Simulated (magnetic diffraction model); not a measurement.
# Which magnetic order? TbP2W2

Space group I4/mmm (no. 139), a = 4.2870 Å, c = 10.3300 Å.

```csv
site,atom,x,y,z
4d,W,0,1/2,1/4
2a,Tb,0,0,0
4e,P,0,0,0.3686
```

This is a made-up structure (elements placed in a structure type, unrelaxed), so the numbers test the method and describe no known phase.

Only Tb is taken to order (form factors of Tb3+); orders and moment sizes are assumed, and not adapted to the symmetry. Radiation: neutrons of λ = 2.41 Å, 5° to 100°; isotropic B of 0.2 Å² (W), 0.2 Å² (Tb) and 0.26 Å² (P). Simulated constant-wavelength pattern: nuclear and magnetic terms add, the magnetic one as |2.695 fm × Σ f S⊥ exp(2πi Q·r) exp(−B s²)|², summed over all Q at one angle with the factor 1/(sin²θ cos θ). For collinear order S is the moment m, which repeats by lattice and centring translations R with the sign exp(−2πi k·R). Free-ion form factors, Sears's scattering lengths of 1992, no absorption; a label names one of the reflections at its angle. The strongest nuclear line in the range is 100, and lines under 0.2 are left out.

Above the ordering temperature:

```
2θ (°)    index      I
 26.98  (0 0 2)    3.4
 46.84  (1 1 0)   15.2
 53.34  (1 0 3)   93.4
 54.89  (1 1 2)   99.1
 55.63  (0 0 4)    4.5
 68.41  (2 0 0)  100.0
 74.98  (2 0 2)    2.4
 75.61  (1 1 4)   36.3
 80.70  (1 0 5)   36.9
 92.01  (2 1 3)   91.2
 93.87  (2 0 4)    9.3
```

Below it (cell unchanged):

```csv
2θ (°),I
26.98,3.4
35.44,196.2
46.84,77.5
53.34,129.9
54.89,163.9
55.63,4.5
68.41,126.5
74.98,39.1
75.61,54.1
79.47,73.4
80.70,43.8
92.01,133.9
93.87,25.3
```

**Question.** Find the propagation vector, then choose among these models:
A. collinear moments along [101], 6.8 μB on Tb
B. collinear moments along [111], 6.8 μB on Tb
C. collinear moments along [001], 6.8 μB on Tb

No line moves, and magnetic intensity falls on nuclear lines such as the one at 35.44°, so the magnetic cell equals the chemical primitive cell: k = 0.

Magnetic intensity, observed (below minus above) and for each model:

| 2θ (°) | index | observed | A | B | C |
| --- | --- | --- | --- | --- | --- |
| 26.98 | (0 0 2) | <0.2 | 15.1 | 26.3 | <0.2 |
| 35.44 | (1 0 1) | 196.1 | 186.6 | 179.6 | 196.1 |
| 46.84 | (1 1 0) | 62.3 | 57.7 | 54.3 | 62.3 |
| 53.34 | (1 0 3) | 36.5 | 42.1 | 46.3 | 36.5 |
| 55.63 | (0 0 4) | <0.2 | 3.1 | 5.4 | <0.2 |
| 75.61 | (1 1 4) | 17.8 | 20.1 | 21.8 | 17.8 |
| 79.47 | (2 1 1) | 73.3 | 68.3 | 64.5 | 73.3 |
| 80.70 | (1 0 5) | 6.9 | 10.8 | 13.7 | 6.9 |

Model C matches.

The absence at (0 0 2) is telling: Q lies along the moments there, so the part normal to Q vanishes.

The structure used: k = (0 0 0), collinear moments along [001], 6.8 μB on Tb.

[Logs are printed without paths, hosts, clocks, repeated set-up lines and the standing remarks that a program may print on its own settings, such as how far it seeks lower states.]
